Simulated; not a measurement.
# Scatterers in a Ru chain started as a zigzag

Wanted: T(E), conductance and thermopower of the chain with each of a few defects.

Calculated with an electronic-structure code; DFT PBE, plane waves, PAW; relaxation of a chain's period, in the first sound run; inputs show where later runs differ.

### 1. Starting point

The cell holds 2 atoms: 2 Ru. Cell: a = 9.000 Å, b = 7.500 Å, c = 4.899 Å, α = 90.0°, β = 90.0°, γ = 90.0°. Vacuum lies along a and b. The structure's axis is c.

As a file:

```cif
data_structure
_symmetry_space_group_name_H-M 'P 1'
_symmetry_Int_Tables_number 1
_cell_length_a 9.0000
_cell_length_b 7.5000
_cell_length_c 4.8986
_cell_angle_alpha 90.000
_cell_angle_beta 90.000
_cell_angle_gamma 90.000
_cell_volume 330.66
loop_
_atom_site_label
_atom_site_type_symbol
_atom_site_fract_x
_atom_site_fract_y
_atom_site_fract_z
_atom_site_occupancy
Ru1 Ru 0.42765 0.50000 0.00000 1
Ru2 Ru 0.57235 0.50000 0.50000 1
```

### 2. The relaxed wire

Band widths follow the bond lengths, so the chain is relaxed first. The atoms and the third cell vector are free; the box across stays fixed as vacuum. Moments are seeded so that a magnetic state can form if it lies lower. A Fermi-Dirac smearing is set since the result may be a metal. The pressure printed is a third of the stress's trace over the whole box, vacuum included; only the stress along the axis is relaxed.

Contents of input.yaml:

```yaml
crystal:
  lattice:
    - [9.0, 0.0, 0.0]
    - [0.0, 7.5, 0.0]
    - [0.0, 0.0, 4.8985932452]
  atoms:
    - { symbol: Ru, position: [0.427649216, 0.5, 0.0], spin: 2.0 }
    - { symbol: Ru, position: [0.572350784, 0.5, 0.5], spin: 2.0 }
magnetization:
  spin_polarized: true
kpoints:
  mp_grid: { grid: [1, 1, 17] }
scf:
  occupations: { method: fermi_dirac, width: 0.05 }
hamiltonian:
  xc: pbe
relax:
  cell: { fix: [a, b, alpha, beta, gamma] }
  max_steps: 60
```

Command:

```
> dft run input.yaml --threads 4 --pin off --max-ram 8192MiB --backend cpu --events-out ev --progress --plain --runs-dir out
```

Numbers of over 12 decimals in the logs are rounded to 6 here.

What it wrote:

```text
Engine: dft, x86_64-unknown-linux-gnu
Pseudopotentials: kind: paw
Pseudopotential: Ru, paw, valence charge 16, recommended cutoff 420 eV (normal), Ru.paw
Functional definition: PBE
  parameter kappa = 0.804
  parameter beta = 0.066725
  exchange = pbe_x(kappa = kappa, mu = beta*pi^2/3)
  correlation = pbe_c(beta = beta)
Crystal: 2 atoms, lattice volume = 330.655 Å³
Basis set: ecut = 420 eV, 6439 PW (Γ), exchange–correlation on 128×108×72 points (8 copies of the dense FFT grid, shifted against one another)
Bands: 22, of which v1, the nominal top of the filled ones, is band 16 counted from 1 (15 counted from 0)
Symmetry: 8 space group operations
Space group: Pmma (ITA 51), of the structure as read, at distance tolerance 6.9e-5 Å
Magnetic group: BNS 51.289 (UNI 387), of the structure as read, at distance tolerance 6.9e-5 Å
k-points: 9 of 17
Non-local potential: Ru, projectors of the file, l = 0: 3, l = 1: 2, l = 2: 2, l = 3: 1
PAW form: soft (Blöchl's): semilocal exchange-correlation on the pseudo side does not see the compensation charge
PAW one-centre angular grid: Ru, 590 points (default); XC on 64 Gauss nodes
Initial density: superposition of atomic densities (neutral atoms: chi_scale 0, normalization atom)
Starting moments: Σ|m| = 4 μB on 2 of 2 sites
Initial wavefunctions: pseudopotential atomic-orbital guess
Functional: x = pbe(κ = 0.804, μ = 0.219515), c = pbe(β = 0.066725)
SCF iter   1: F=—  HF=-11747.885093 eV  |F-HF|=—  |Δ(HF+E_count)|=         —  Δρ=1.38e-2 (↑9.54e-3 ↓1.38e-2)  dr2=1.32e0  dr2_m=2.34e-1  M=4.639 μB ∫|m|=4.639 μB  β_m=0.30  ethr=3.10e-3  ⟨swp⟩=6.3  Hψ=1818  notcnv=0
Mixer restart at iter 1: flushing history
preconditioner: auto → LDOS  [metal: Δε(μ)=0.014 eV  Ē_g=2.982 eV  σ=0.050 eV  W_gap=0.07  n_scr=38 (ndim 8)  ℏωp=8.2 eV  f_vac=0.676  D(μ)=10.44/eV (n_scr^D=72)]
spin=Collinear: LDOS preconditioning applied to the charge; magnetization (m = ρ↑ − ρ↓) channel mixes plain (no charge-response kernel on spin).
SCF iter   2: F=—  HF=-11747.673747 eV  |F-HF|=—  |Δ(HF+E_count)|=   2.11e-1  Δρ=1.02e-2 (↑6.98e-3 ↓1.02e-2)  dr2=5.11e-1  dr2_m=1.55e-1  M=4.831 μB ∫|m|=4.831 μB  β_m=0.58  ethr=3.10e-3  ⟨swp⟩=2.1  Hψ=633  notcnv=0
SCF iter   3: F=—  HF=-11747.766095 eV  |F-HF|=—  |Δ(HF+E_count)|=   9.23e-2  Δρ=3.94e-3 (↑3.56e-3 ↓3.94e-3)  dr2=3.50e-2  dr2_m=3.17e-2  M=5.198 μB ∫|m|=5.202 μB  β_m=0.79  ethr=1.60e-3  ⟨swp⟩=2.2  Hψ=639  notcnv=0
SCF iter   4: F=—  HF=-11747.892738 eV  |F-HF|=—  |Δ(HF+E_count)|=         —  Δρ=4.07e-3 (↑4.07e-3 ↓3.41e-3)  dr2=1.22e-2  dr2_m=3.87e-2  M=5.609 μB ∫|m|=5.618 μB  β_m=0.79  ethr=1.09e-4  ⟨swp⟩=2.5  Hψ=819  notcnv=0
SCF iter   5: F=—  HF=-11747.892899 eV  |F-HF|=—  |Δ(HF+E_count)|=   1.62e-4  Δρ=1.02e-3 (↑8.20e-4 ↓1.02e-3)  dr2=1.25e-3  dr2_m=2.13e-3  M=5.651 μB ∫|m|=5.665 μB  β_m=0.87  ethr=3.82e-5  ⟨swp⟩=2.0  Hψ=772  notcnv=0
SCF iter   6: F=—  HF=-11747.894204 eV  |F-HF|=—  |Δ(HF+E_count)|=   1.30e-3  Δρ=3.59e-4 (↑3.59e-4 ↓3.34e-4)  dr2=2.02e-4  dr2_m=2.69e-4  M=5.675 μB ∫|m|=5.689 μB  β_m=0.91  ethr=3.90e-6  ⟨swp⟩=2.5  Hψ=801  notcnv=0
SCF iter   7: F=—  HF=-11747.894466 eV  |F-HF|=—  |Δ(HF+E_count)|=   2.61e-4  Δρ=1.95e-4 (↑5.08e-5 ↓1.95e-4)  dr2=1.40e-4  dr2_m=3.41e-5  M=5.680 μB ∫|m|=5.694 μB  β_m=0.95  ethr=6.31e-7  ⟨swp⟩=2.3  Hψ=737  notcnv=0
SCF iter   8: F=—  HF=-11747.894545 eV  |F-HF|=—  |Δ(HF+E_count)|=   7.96e-5  Δρ=6.91e-5 (↑2.59e-5 ↓6.91e-5)  dr2=3.52e-5  dr2_m=4.44e-6  M=5.683 μB ∫|m|=5.698 μB  β_m=0.98  ethr=4.39e-7  ⟨swp⟩=2.2  Hψ=682  notcnv=0
SCF iter   9: F=—  HF=-11747.894552 eV  |F-HF|=—  |Δ(HF+E_count)|=   6.45e-6  Δρ=3.98e-5 (↑2.62e-5 ↓3.98e-5)  dr2=8.65e-6  dr2_m=1.02e-6  M=5.686 μB ∫|m|=5.700 μB  β_m=0.91  ethr=1.10e-7  ⟨swp⟩=2.0  Hψ=690  notcnv=0
SCF iter  10: F=—  HF=-11747.894553 eV  |F-HF|=—  |Δ(HF+E_count)|=   1.84e-6  Δρ=1.31e-5 (↑7.08e-6 ↓1.31e-5)  dr2=4.99e-7  dr2_m=1.96e-7  M=5.685 μB ∫|m|=5.699 μB  β_m=0.95  ethr=2.70e-8  ⟨swp⟩=2.0  Hψ=680  notcnv=0
SCF iter  11: F=—  HF=-11747.894554 eV  |F-HF|=—  |Δ(HF+E_count)|=   2.73e-7  Δρ=1.05e-5 (↑1.52e-6 ↓1.05e-5)  dr2=1.98e-7  dr2_m=9.03e-8  M=5.686 μB ∫|m|=5.700 μB  β_m=0.98  ethr=1.56e-9  ⟨swp⟩=2.1  Hψ=698  notcnv=0
SCF iter  12: F=—  HF=-11747.894554 eV  |F-HF|=—  |Δ(HF+E_count)|=   2.20e-7  Δρ=6.04e-6 (↑1.01e-6 ↓6.04e-6)  dr2=3.66e-8  dr2_m=2.91e-8  M=5.686 μB ∫|m|=5.700 μB  β_m=0.99  ethr=6.20e-10  ⟨swp⟩=2.0  Hψ=699  notcnv=0
SCF iter  13: F=-11747.894554 eV  HF=-11747.894554 eV  |F-HF|=2.19e-8  |Δ(HF+E_count)|=   1.06e-7  Δρ=3.92e-6 (↑9.51e-7 ↓3.92e-6)  dr2=2.32e-8  dr2_m=1.31e-8  M=5.686 μB ∫|m|=5.700 μB  ethr=1.15e-10  ⟨swp⟩=2.1  Hψ=1460  notcnv=0
SCF 1 converged in 13 iterations: F = -11747.894554 eV  dr2 = 2.32e-8
  greatest PAW one-centre occupation: 1.002 electrons in one spin orbital (limit 2), on the Ru atom at site 1 (counted from 0), in its partial waves of l = 0
relax step   1: F+E_penalty+E_count = -11747.89455405 eV  Δ(F+E_penalty+E_count) = +0.000e0 eV  max|allowed force component| = 1.346e0 eV/Å  Δτ_max = 0.0000 Å  P = -1.925 GPa  Ω = 330.655 Å³  fix = [a, b, alpha, beta, gamma]  reactions: a -0.908, b -0.140 GPa  (13 SCF iters, dr2 threshold 1.00e-7 eV, accepted)
Crystal: 2 atoms, lattice volume = 314.547 Å³
Basis set: ecut = 420 eV, 6133 PW (Γ), exchange–correlation on 128×108×72 points (8 copies of the dense FFT grid, shifted against one another)
Initial density: handed on by an earlier stage of this run
Starting moments: Σ|m| = 4 μB on 2 of 2 sites; this step starts from the density that it was given
Initial wavefunctions: those handed on with the density
iter 1 solved again at ethr=6.97e-4 eV; its pass at ethr=3.10e-3 eV (dr2=2.23e-1 eV) is discarded
SCF iter   1: F=—  HF=-11748.688960 eV  |F-HF|=—  |Δ(HF+E_count)|=         —  Δρ=1.19e-2 (↑1.19e-2 ↓1.06e-2)  dr2=2.25e-1  dr2_m=2.88e-1  M=4.832 μB ∫|m|=4.835 μB  β_m=0.30  ethr=6.97e-4  ⟨swp⟩=1.1  Hψ=2391  notcnv=0
preconditioner: auto → LDOS  [metal: Δε(μ)=0.025 eV  Ē_g=3.472 eV  σ=0.050 eV  W_gap=0.12  n_scr=38 (ndim 8)  ℏωp=8.4 eV  f_vac=0.707  D(μ)=5.33/eV (n_scr^D=34)]
spin=Collinear: LDOS preconditioning applied to the charge; magnetization (m = ρ↑ − ρ↓) channel mixes plain (no charge-response kernel on spin).
SCF iter   2: F=—  HF=-11748.675188 eV  |F-HF|=—  |Δ(HF+E_count)|=   1.38e-2  Δρ=8.05e-3 (↑8.05e-3 ↓7.77e-3)  dr2=8.96e-2  dr2_m=1.46e-1  M=4.836 μB ∫|m|=4.837 μB  β_m=0.62  ethr=6.97e-4  ⟨swp⟩=2.2  Hψ=496  notcnv=0
[...]
relax step   5: F+E_penalty+E_count = -11750.29341516 eV  Δ(F+E_penalty+E_count) = -2.611e-1 eV  max|allowed force component| = 6.404e-1 eV/Å  Δτ_max = 0.1597 Å  P = -1.409 GPa  Ω = 266.051 Å³  energy of the carried Pulay correction = +2.592e-3 eV  fix = [a, b, alpha, beta, gamma]  reactions: a -0.493, b -0.189 GPa  (11 SCF iters, dr2 threshold 2.00e-7 eV, accepted)
relax step   6: F+E_penalty+E_count = -11750.46255510 eV  Δ(F+E_penalty+E_count) = -1.691e-1 eV  max|allowed force component| = 1.385e0 eV/Å  Δτ_max = 0.0090 Å  P = +0.466 GPa  Ω = 249.931 Å³  energy of the carried Pulay correction = +3.329e-3 eV  fix = [a, b, alpha, beta, gamma]  reactions: a +0.942, b -0.198 GPa  (8 SCF iters, dr2 threshold 2.00e-7 eV, accepted)
relax step   7: F+E_penalty+E_count = -11750.53319515 eV  Δ(F+E_penalty+E_count) = -7.064e-2 eV  max|allowed force component| = 4.961e-2 eV/Å  Δτ_max = 0.0888 Å  P = +0.312 GPa  Ω = 237.762 Å³  energy of the carried Pulay correction = +3.913e-3 eV  fix = [a, b, alpha, beta, gamma]  reactions: a -0.123, b -0.202 GPa  (9 SCF iters, dr2 threshold 2.00e-7 eV, accepted)
relax step   8: F+E_penalty+E_count = -11750.55805915 eV  Δ(F+E_penalty+E_count) = -2.486e-2 eV  max|allowed force component| = 3.944e-2 eV/Å  Δτ_max = 0.0266 Å  P = -0.171 GPa  Ω = 245.251 Å³  energy of the carried Pulay correction = +3.551e-3 eV  fix = [a, b, alpha, beta, gamma]  reactions: a -0.107, b -0.200 GPa  (8 SCF iters, dr2 threshold 2.00e-7 eV, accepted)
relax step   9: F+E_penalty+E_count = -11750.55858399 eV  Δ(F+E_penalty+E_count) = -5.248e-4 eV  max|allowed force component| = 1.017e-2 eV/Å  Δτ_max = 0.0015 Å  P = -0.089 GPa  Ω = 244.431 Å³  energy of the carried Pulay correction = +3.590e-3 eV  fix = [a, b, alpha, beta, gamma]  reactions: a -0.066, b -0.200 GPa  (7 SCF iters, dr2 threshold 1.06e-7 eV, accepted)
relax step  10: F+E_penalty+E_count = -11750.55859470 eV  Δ(F+E_penalty+E_count) = -1.071e-5 eV  max|allowed force component| = 1.926e-3 eV/Å  Δτ_max = 0.0006 Å  P = -0.091 GPa  Ω = 244.359 Å³  energy of the carried Pulay correction = +3.593e-3 eV  fix = [a, b, alpha, beta, gamma]  reactions: a -0.073, b -0.200 GPa  (6 SCF iters, dr2 threshold 6.46e-9 eV, accepted)
Basis set: ecut = 420 eV, 4755 PW (Γ), exchange–correlation on 128×108×50 points (8 copies of the dense FFT grid, shifted against one another)
Initial wavefunctions: pseudopotential atomic-orbital guess (no wavefunctions were taken with the density)
iter 1 solved again at ethr=6.92e-7 eV; its pass at ethr=3.10e-3 eV (dr2=2.21e-4 eV) is discarded
SCF iter   1: F=—  HF=-11750.554131 eV  |F-HF|=—  |Δ(HF+E_count)|=         —  Δρ=1.84e-4 (↑1.84e-4 ↓1.69e-4)  dr2=5.99e-5  dr2_m=2.89e-6  M=1.523 μB ∫|m|=1.546 μB  β_m=0.65  ethr=6.92e-7  ⟨swp⟩=3.0  Hψ=2811  notcnv=0
preconditioner: auto → LDOS  [metal: Δε(μ)=0.098 eV  Ē_g=4.370 eV  σ=0.050 eV  W_gap=0.40  n_scr=8 (ndim 8)  ℏωp=9.5 eV  f_vac=0.687  D(μ)=3.17/eV (n_scr^D=10)]
spin=Collinear: LDOS preconditioning applied to the charge; magnetization (m = ρ↑ − ρ↓) channel mixes plain (no charge-response kernel on spin).
SCF iter   2: F=—  HF=-11750.554016 eV  |F-HF|=—  |Δ(HF+E_count)|=   1.14e-4  Δρ=5.59e-5 (↑5.59e-5 ↓5.56e-5)  dr2=9.37e-6  dr2_m=3.78e-7  M=1.520 μB ∫|m|=1.544 μB  β_m=0.50  ethr=1.87e-7  ⟨swp⟩=2.6  Hψ=719  notcnv=0
SCF iter   3: F=—  HF=-11750.554021 eV  |F-HF|=—  |Δ(HF+E_count)|=   4.48e-6  Δρ=2.80e-5 (↑2.51e-5 ↓2.80e-5)  dr2=1.97e-6  dr2_m=2.67e-7  M=1.520 μB ∫|m|=1.543 μB  β_m=0.63  ethr=2.93e-8  ⟨swp⟩=2.5  Hψ=539  notcnv=0
SCF iter   4: F=—  HF=-11750.554022 eV  |F-HF|=—  |Δ(HF+E_count)|=   1.15e-6  Δρ=8.62e-6 (↑8.62e-6 ↓8.37e-6)  dr2=1.40e-7  dr2_m=1.15e-7  M=1.519 μB ∫|m|=1.543 μB  β_m=0.74  ethr=6.14e-9  ⟨swp⟩=2.4  Hψ=562  notcnv=0
SCF iter   5: F=—  HF=-11750.554022 eV  |F-HF|=—  |Δ(HF+E_count)|=   2.26e-7  Δρ=1.77e-6 (↑1.77e-6 ↓1.55e-6)  dr2=2.03e-9  dr2_m=5.50e-9  M=1.519 μB ∫|m|=1.543 μB  β_m=0.81  ethr=4.38e-10  ⟨swp⟩=2.0  Hψ=569  notcnv=0
SCF iter   6: F=—  HF=-11750.554022 eV  |F-HF|=—  |Δ(HF+E_count)|=   3.23e-9  Δρ=6.24e-7 (↑6.24e-7 ↓5.91e-7)  dr2=1.87e-10  dr2_m=7.68e-10  M=1.519 μB ∫|m|=1.543 μB  β_m=0.91  ethr=6.34e-12  ⟨swp⟩=2.0  Hψ=654  notcnv=0
SCF iter   7: F=—  HF=-11750.554022 eV  |F-HF|=—  |Δ(HF+E_count)|=   7.62e-9  Δρ=1.90e-7 (↑1.52e-7 ↓1.90e-7)  dr2=4.69e-11  dr2_m=5.76e-11  M=1.519 μB ∫|m|=1.543 μB  β_m=0.95  ethr=1.00e-12  ⟨swp⟩=2.2  Hψ=723  notcnv=0
SCF iter   8: F=-11750.554022 eV  HF=-11750.554022 eV  |F-HF|=0.00e0  |Δ(HF+E_count)|=  3.46e-11  Δρ=5.53e-8 (↑5.53e-8 ↓4.00e-8)  dr2=1.20e-11  dr2_m=1.51e-12  M=1.519 μB ∫|m|=1.543 μB  ethr=1.00e-12  ⟨swp⟩=4.8  Hψ=1936  notcnv=0
SCF 11 converged in 8 iterations: F = -11750.554022 eV  dr2 = 1.20e-11
relax step  11: F+E_penalty+E_count = -11750.55402194 eV  Δ(F+E_penalty+E_count) = +4.573e-3 eV  max|allowed force component| = 3.073e-3 eV/Å  Δτ_max = 0.0000 Å  P = -0.093 GPa  Ω = 244.359 Å³  fix = [a, b, alpha, beta, gamma]  reactions: a -0.071, b -0.201 GPa  stress off target by 5.91e-3 GPa on what of the cell is left free  SCF on the basis re-selected at this cell (its energy is not comparable with the rows above)  (8 SCF iters)
basis re-selected at this cell: Δ(F+E_penalty+E_count) = +4.573e-3 eV, ΔP = -0.002 GPa vs the last step (what re-selecting the basis moved, of the pressure what is left beyond the Pulay correction that the steps carried, after the strain that the cell walked since its last selection, with what the two solves' SCF thresholds leave and, on support functions, any second-order correction that the steps lacked; it is no measure of the basis error at this ecutwfc). The dense FFT grid was sized anew with the basis: this SCF ran on 64×54×25 points, the steps before it on 64×54×36, so part of this shift can come from that change (see relax.cell in the input reference). [rest of the remark cut]
SCF converged after 8 iterations
Magnetization: 1.5189 μB (16.7595 up, 15.2405 down)
Absolute magnetization: 1.5426 μB (∫|ρ↑−ρ↓|, with the PAW one-centre terms)
Spin contamination: 0.0044 ħ² per cell (⟨S²⟩ above its minimum at these occupations)
Per-site moments (μB) at R_I (Å): [(0.520287, 0.910607), (0.520287, 0.910607)]
Free energy (F): -11750.554022 eV
Harris-Foulkes:  -11750.554022 eV  (|F-HF|=0.00e0)
Internal energy: -11750.527780 eV  (E = F + TS)
E sigma→0 (E₀):  -11750.540901 eV
Entropy (-TS):   -0.026242 eV (-13.121 meV/atom)
Fermi energy:    -1.088758 eV
--- Per-component energies (eV) ---
  E_band       = -877.772266
  E_kinetic    = 1028.440383
  E_local      = -10008.019251  (includes V_loc(G=0)·N_el)
  E_nonlocal   = 695.553918
  E_hartree    = 4162.513352
  E_xc         = -374.197565
  E_vxc        = -468.603699  (∫ρ·V_xc dr)
  E_paw        = -6925.627264  (= ΣΔE_a)
  E_vpaw       = -450.170255  (= ΣTr[D̂ρ^β])
  E_aug_tail   = -0.000330  (compensation charges beyond the density's cutoff)
  E_ewald      = -329.191023
  E_smearing   = -0.026242  (= −TS)
  E_closure    = -0.000000  (closes the sum)
  Σ components = -11750.554022   (vs F -11750.554022, Δ=0.00e0)
--- Forces (eV/Å), atoms counted from 1 ---
  atom   1  Ru    -0.00307341     0.00000000     0.00000000
  atom   2  Ru     0.00307341    -0.00000000    -0.00000000
  max |Σ_I F_I| component: 4.34e-19 eV/Å
--- Stress (GPa, compression-positive) ---
       -0.071423      -0.000000       0.000000
       -0.000000      -0.200971      -0.000000
        0.000000      -0.000000      -0.005915
  P = ⅓ Tr σ = -0.0928 GPa (-0.928 kbar)
--- Relaxed structure (10 steps of the walk, 10 accepted, 1 SCFs on fresh bases) ---
  F+E_penalty+E_count = -11750.55402194 eV   max|allowed force component| = 3.073e-3 eV/Å   (the final SCF, on the basis selected at the relaxed cell)
  cell:  # Å, volume = 244.3595 Å³
    - [9.0, 0, 0]
    - [0, 7.5, 0]
    - [0, 0, 3.620140]
  atoms:
    - { symbol: Ru, position: [0.429796, 0.5, 0] }
    - { symbol: Ru, position: [0.570204, 0.5, 0.500000] }
```

It took 33 s on 4 threads of Intel Xeon Platinum 8259CL at 2.50GHz (Skylake/Cascade Lake), shared host; peak memory 0.71 GiB; 1.8 min of CPU time.

The steps of the relaxation:

```csv
step,energy less that of the first step (eV),largest force component (eV/Å),pressure (GPa),volume (Å³)
1,0.0000,1.3460,-1.93,330.66
2,-0.8033,0.4160,-1.61,314.55
3,-1.6048,0.1620,-2.38,298.37
4,-2.1377,1.3650,-1.12,282.25
5,-2.3989,0.6404,-1.41,266.05
6,-2.5680,1.3845,0.47,249.93
7,-2.6386,0.0496,0.31,237.76
8,-2.6635,0.0394,-0.17,245.25
9,-2.6640,0.0102,-0.09,244.43
10,-2.6640,0.0019,-0.09,244.36
11*,-2.6595,0.0031,-0.09,244.36
```

Relaxation steps marked * repeat the geometry before them on a plane-wave basis chosen anew for their cell, so energy and pressure can jump there.

The run keeps the 8 symmetry operations that it works with, so distortions that break them were not tested.

```csv
cell as run,before,after,change
c (Å),4.899,3.620,-26.1 %
```

The atoms that moved most (Å, along periodic axes as changes of fractional coordinates times the final cell, across vacuum about the mean position):

```csv
atom,dx,dy,dz,length
Ru1,0.019,0.000,0.000,0.019
Ru2,-0.019,0.000,0.000,0.019
```

The relaxed structure:

```xyz
2
Lattice="9.0000 0.0000 0.0000 0.0000 7.5000 0.0000 0.0000 0.0000 3.6201" Properties=species:S:1:pos:R:3
Ru    3.8682    3.7500    0.0000
Ru    5.1318    3.7500    1.8101
```

Numbers from this step:

```yaml
energy_at_zero_smearing: -11750.5409 eV
total_moment: 1.519 μB
absolute_moment: 1.543 μB
cell_length_along_the_wire: 3.620 Å
```

Site moment by atom:

```csv
atom,site moment (μB)
Ru1,0.520
Ru2,0.520
```

The cell's length comes to 3.620 Å with an absolute moment of 1.54 μB a cell. That is -26 % against the start, more than a small adjustment.

The cell shrank by 26.1 % in its periodic edges. First to last step the energy falls by 2.659 eV, across changes of basis; the largest move, 0.019 Å, is that of Ru1 and 1 other atom alike.

(Continued in part 2 of 3.)

[Logs are printed without paths, hosts, clocks, repeated set-up lines and the standing remarks that a program may print on its own settings, such as how far it seeks lower states.]

[Hosts, paths, dates, database ids (printed as entryN), source tags and the programs' standing remarks are cut or masked in the printed files.]
